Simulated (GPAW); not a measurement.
**A Li chain with a Pd atom on top of one atom: transmission at several levels**

The cell holds 12 atoms: 11 Li and 1 Pd. Its edges and angles: a = 9.000 Å, b = 9.000 Å, c = 32.450 Å, α = 90.0°, β = 90.0°, γ = 90.0°. Regions: left lead, 5 atoms (5 Li); channel, 2 atoms (1 Li and 1 Pd); right lead, 5 atoms (5 Li). Vacuum lies along a and b. The structure is stacked along c, and the current runs across the ab planes.

```xyz
12
Lattice="9.0000 0.0000 0.0000 0.0000 9.0000 0.0000 0.0000 0.0000 32.4500" Properties=species:S:1:pos:R:3
Li    4.5000    4.5000    1.4750
Li    4.5000    4.5000    4.4250
Li    4.5000    4.5000    7.3750
Li    4.5000    4.5000   10.3250
Li    4.5000    4.5000   13.2750
Li    4.5000    4.5000   16.2250
Pd    7.0152    4.5000   16.2250
Li    4.5000    4.5000   19.1750
Li    4.5000    4.5000   22.1250
Li    4.5000    4.5000   25.0750
Li    4.5000    4.5000   28.0250
Li    4.5000    4.5000   30.9750
```

```
method                                             : GPAW LCAO, PAW setups; Landauer transmission from Green's functions with principal layers (ASE), zero bias (and 1 further level or step)
program                                            : GPAW 26.7.0
settings of one run                                : DZP basis, PBE, grid spacing 0.2 Å, smearing width 0.1 eV, energies (-3, 3, 0.075) eV, broadening 0.0001 eV, 1×1×3 SCF mesh, 13 k-points along the leads, period 8.85 Å, temperature 300 K, bias (0.1, 0.2, 0.5, 1, 1.5, 2) V
cost                                               : 6 runs, 6.3 min in all on 1 thread of Arm Neoverse N1, shared host (the runs of this entry)
notes                                              : The geometry was built from estimated bond lengths and not relaxed, so the numbers describe this model structure. The run had no spin polarisation, so a magnetic state, which chains and small molecules with open shells often have, wasn’t tested. The currents use the zero-bias T(E) throughout, which holds only while the bias is small against the distance to the nearest feature.
conductance                                        : 0.732 G₀
transmission at the Fermi level, mean of the spins : 0.732
thermopower                                        : about 0 (under 1.5 μV/K)
```

In the dzp basis the junction conducts 0.732 G₀ at 300 K, with T = 0.732 a spin at the Fermi level; the szp basis reaches that conductance within 10 %. At the Fermi level one eigenchannel carries the current (0.73).

[Logs are printed without paths, hosts, clocks, repeated set-up lines and the standing remarks that a program may print on its own settings, such as how far it seeks lower states.]

[Hosts, paths, dates, database ids (printed as entryN), source tags and the programs' standing remarks are cut or masked in the printed files.]
